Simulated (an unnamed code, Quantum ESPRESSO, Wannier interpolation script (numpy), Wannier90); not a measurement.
# 1 ML Ni on Rh(111), fcc site, 1 substrate layers: intrinsic Hall effects, part 2 of 3

Aim: the intrinsic anomalous Hall and Nernst conductivities of 1 ML Ni on Rh(111), fcc site, 1 substrate layers, and how far they are converged.

Quantum ESPRESSO and Wannier90; PBEsol, plane waves, spinors with spin–orbit coupling; Wannier interpolation.

So far. Step 2 (SCF on spinors): The run ends ferromagnetic, in the typed pattern.

## (7) Check of the interpolation

Level of this step: PBEsol plane-wave DFT on spinors with spin-orbit coupling, PseudoDojo norm-conserving fully relativistic potentials; Wannier interpolation (Wannier90).

Before any sum the model is held against the path.

Input file w.win:

```
(the same file with)
geninterp = true
```

The run is started by

```bash
$ OMP_NUM_THREADS=1 postw90.x w > geninterp.out
```

What it wrote:

```text
[excerpt: banners, tables of k-points and intermediate centres left out]
                                    SYSTEM
                                    ------
                              Lattice Vectors (Ang)
                    a_1     2.683965   0.000000   0.000000
                    a_2    -1.341983   2.324382   0.000000
                    a_3     0.000000   0.000000  16.065287
                   Unit Cell Volume:     100.22426  (Ang^3)
                        Reciprocal-Space Vectors (Ang^-1)
                    b_1     2.341009   1.351582  -0.000000
                    b_2     0.000000   2.703164   0.000000
                    b_3     0.000000  -0.000000   0.391103
 *----------------------------------------------------------------------------*
 |   Site       Fractional Coordinate          Cartesian Coordinate (Ang)     |
 +----------------------------------------------------------------------------+
 | rh   1   0.00000   0.00000   0.43572   |    0.00000   0.00000   7.00000    |
 | ni   1   0.66667   0.33333   0.56428   |    1.34198   0.77479   9.06529    |
 *----------------------------------------------------------------------------*
 *-------------------------------- POSTW90 -----------------------------------*
 |  Number of Wannier Functions               :                36             |
 |  Number of electrons per state             :                 1             |
 |  Scissor shift applied to conduction bands :             0.000             |
 |  Number of valence bands                   :       not defined             |
 |  Fermi energy (eV)                         :             0.000             |
 |  Output verbosity (1=low, 5=high)          :                 1             |
 |  Timing Level (1=low, 5=high)              :                 1             |
[... cut ...]
 *----------------------------------------------------------------------------*
 *----------------------------------------------------------------------------*
 *------------------------Generic Band Interpolation--------------------------*
 |  Compute Properties at given k-points      :                 T             |
 |  Calculate band gradients                  :                 F             |
 |  Write data into a single file             :                 T             |
 *----------------------------------------------------------------------------*
 *---------------------------------- K-MESH ----------------------------------*
 +----------------------------------------------------------------------------+
 |                    Distance to Nearest-Neighbour Shells                    |
 |                    ------------------------------------                    |
 |          Shell             Distance (Ang^-1)          Multiplicity         |
 |          -----             -----------------          ------------         |
 +----------------------------------------------------------------------------+
 | The b-vectors are chosen automatically                                     |
 | The following shells are used:                       1,  2                 |
 +----------------------------------------------------------------------------+
 |                        Shell   # Nearest-Neighbours                        |
 |                        -----   --------------------                        |
 |                          1               2                                 |
 |                          2               6                                 |
 +----------------------------------------------------------------------------+
 | Completeness relation is fully satisfied [Eq. (B1), PRB 56, 12847 (1997)]  |
 +----------------------------------------------------------------------------+
 |                  b_k Vectors (Ang^-1) and Weights (Ang^2)                  |
 |                  ----------------------------------------                  |
 |            No.         b_k(x)      b_k(y)      b_k(z)        w_b           |
 |            ---        --------------------------------     --------        |
 +----------------------------------------------------------------------------+
 |                           b_k Directions (Ang^-1)                          |
 |                           -----------------------                          |
 |            No.           x           y           z                         |
 |            ---        --------------------------------                     |
 +----------------------------------------------------------------------------+
 Reading restart information from file w.chk :
 written on   at 23:34:43 ... done
 *---------------------------------------------------------------------------*
 |                      Generic Band Interpolation routines                  |
 *---------------------------------------------------------------------------*
 |                                All done.                                  |
 *---------------------------------------------------------------------------*
 *===========================================================================*
 *===========================================================================*
 All done: postw90 exiting
```

Wannier model against the run's bands. Electronic bands along the path, in eV, zero at the Fermi level; # counts the bands kept:

```
  point    #16    #17    #18    #19    #20    #21    #22   #23
      Γ  -1.13  -1.08  -0.81  -0.37  -0.31  -0.25  -0.09  0.58
halfway  -1.03  -0.83  -0.59  -0.50  -0.31  -0.15   0.53  0.63
      M  -0.19   0.18   0.40   0.97   1.53   1.85   2.04  3.37
halfway  -0.49  -0.47   0.02   0.25   0.43   3.44   3.68  4.86
      K  -0.90  -0.44  -0.19   0.03   0.43   6.26   6.43  6.63
halfway  -0.94  -0.58  -0.40  -0.27  -0.06   0.29   0.49  1.30
      Γ  -1.13  -1.08  -0.81  -0.37  -0.31  -0.25  -0.09  0.58
```

The same for DFT:

```
point    #16    #17    #18    #19    #20    #21    #22   #23
    Γ  -1.13  -1.08  -0.81  -0.37  -0.31  -0.25  -0.09  0.58
    M  -0.19   0.18   0.40   0.97   1.53   1.85   2.04  3.15
    K  -0.90  -0.44  -0.19   0.03   0.43   5.36   5.56  5.57
    Γ  -1.13  -1.08  -0.81  -0.37  -0.31  -0.25  -0.09  0.58
```

This step gave:

* miss along the path near the Fermi energy, r.m.s.: 0.0108 eV
* miss along the path near the Fermi energy, largest: 0.0981 eV

## (8) Hall conductivity by postw90

postw90 sums the same curvature point by point at zero temperature, here on a coarse mesh as a check of size and sign.

Input file w.win:

```
(the same file with)
berry = true
berry_task = ahc
berry_kmesh = 54 54 1
berry_curv_adpt_kmesh = 3
berry_curv_adpt_kmesh_thresh = 100
fermi_energy_min = 0.2814
fermi_energy_max = 2.2814
fermi_energy_step = 0.1
```

The run is started by

```bash
$ OMP_NUM_THREADS=1 mpirun -n 2 postw90.x w > ahc.out
```

What it wrote:

```text
[excerpt: banners, tables of k-points and intermediate centres left out]
                                    SYSTEM
                                    ------
                              Lattice Vectors (Ang)
                    a_1     2.683965   0.000000   0.000000
                    a_2    -1.341983   2.324382   0.000000
                    a_3     0.000000   0.000000  16.065287
                   Unit Cell Volume:     100.22426  (Ang^3)
                        Reciprocal-Space Vectors (Ang^-1)
                    b_1     2.341009   1.351582  -0.000000
                    b_2     0.000000   2.703164   0.000000
                    b_3     0.000000  -0.000000   0.391103
 *----------------------------------------------------------------------------*
 |   Site       Fractional Coordinate          Cartesian Coordinate (Ang)     |
 +----------------------------------------------------------------------------+
 | rh   1   0.00000   0.00000   0.43572   |    0.00000   0.00000   7.00000    |
 | ni   1   0.66667   0.33333   0.56428   |    1.34198   0.77479   9.06529    |
 *----------------------------------------------------------------------------*
 *-------------------------------- POSTW90 -----------------------------------*
 |  Number of Wannier Functions               :                36             |
 |  Number of electrons per state             :                 1             |
 |  Scissor shift applied to conduction bands :             0.000             |
 |  Number of valence bands                   :       not defined             |
 |  Fermi energy     :      21 steps from    0.281 to    2.281 eV             |
 |  Output verbosity (1=low, 5=high)          :                 1             |
 |  Timing Level (1=low, 5=high)              :                 1             |
[... cut ...]
 ==========    -0.0224     0.1706   -16.3718
 Fermi energy (ev):    1.2814
  Points triggering refinement:    9( 0.31%)
 AHC (S/cm)       x          y          z
 ==========     0.0713    -0.0339    32.7925
 Fermi energy (ev):    1.3814
  Points triggering refinement:    0( 0.00%)
 AHC (S/cm)       x          y          z
 ==========    -0.0719    -1.2917   236.5130
 Fermi energy (ev):    1.4814
  Points triggering refinement:    0( 0.00%)
 AHC (S/cm)       x          y          z
 ==========     0.0080    -0.2441   258.1993
 Fermi energy (ev):    1.5814
  Points triggering refinement:   12( 0.41%)
 AHC (S/cm)       x          y          z
 ==========    -0.5005    -1.3122   680.7307
 Fermi energy (ev):    1.6814
  Points triggering refinement:   34( 1.17%)
 AHC (S/cm)       x          y          z
 ==========    -1.4380     2.0269  1557.4074
 Fermi energy (ev):    1.7814
  Points triggering refinement:    6( 0.21%)
 AHC (S/cm)       x          y          z
 ==========     0.2922     0.9024   566.9690
 Fermi energy (ev):    1.8814
  Points triggering refinement:   20( 0.69%)
 AHC (S/cm)       x          y          z
 ==========     0.8864    -1.1352   918.9081
 Fermi energy (ev):    1.9814
  Points triggering refinement:    4( 0.14%)
 AHC (S/cm)       x          y          z
 ==========     0.0242    -0.1375   -97.8175
 Fermi energy (ev):    2.0814
  Points triggering refinement:    6( 0.21%)
 AHC (S/cm)       x          y          z
 ==========    -0.0130    -0.0408  -238.7083
 Fermi energy (ev):    2.1814
  Points triggering refinement:    6( 0.21%)
 AHC (S/cm)       x          y          z
 ==========    -0.3344    -0.9234   -17.0190
 Fermi energy (ev):    2.2814
  Points triggering refinement:    0( 0.00%)
 AHC (S/cm)       x          y          z
 ==========    -0.0589     0.0076   -58.8830
 *===========================================================================*
 *===========================================================================*
 All done: postw90 exiting
```

T = 0 K, mesh [54, 54, 1]. Anomalous Hall conductivity, xy against shift of the Fermi energy, zero at the Fermi energy typed for the model:

```
shift of the Fermi energy (eV)  anomalous Hall conductivity, xy (e²/h)
                        -1.000                                   0.318
                        -0.900                                  -0.745
                        -0.800                                   -1.07
                        -0.700                                   -1.76
                        -0.600                                  -0.727
                        -0.500                                   -1.21
                        -0.400                                    -0.6
                        -0.300                                   -2.53
                        -0.200                                   -1.68
                        -0.100                                  -0.068
                         0.000                                   0.136
                         0.100                                   0.981
                         0.200                                    1.07
                         0.300                                    2.82
                         0.400                                    6.46
                         0.500                                    2.35
                         0.600                                    3.81
                         0.700                                  -0.406
                         0.800                                   -0.99
                         0.900                                   -0.07
                         1.000                                  -0.244
```

The scan is centred on the Fermi energy typed for the model. At zero temperature and on this coarse mesh it is a rough check: at zero shift it gives 0.136 against 0.781 from the script's dense sum.

(Part 2 of 3 ends here.)

[Logs and program files are shortened in this print: banners, set-up blocks, solver, clock and traceback lines can be left out without a mark of their own.]

[Logs are printed without paths, hosts, clocks, repeated set-up lines and the standing remarks that a program may print on its own settings, such as how far it seeks lower states.]

[Hosts, paths, dates, database ids (printed as entryN), source tags and the programs' standing remarks are cut or masked in the printed files.]

[Where a cell is said to come from a database of computed structures, the database is the Materials Project.]

[Lattice constants of own cells that a recipe calls measured were typed without a cited source.]

[This study's Quantum ESPRESSO runs used version 7.5.]
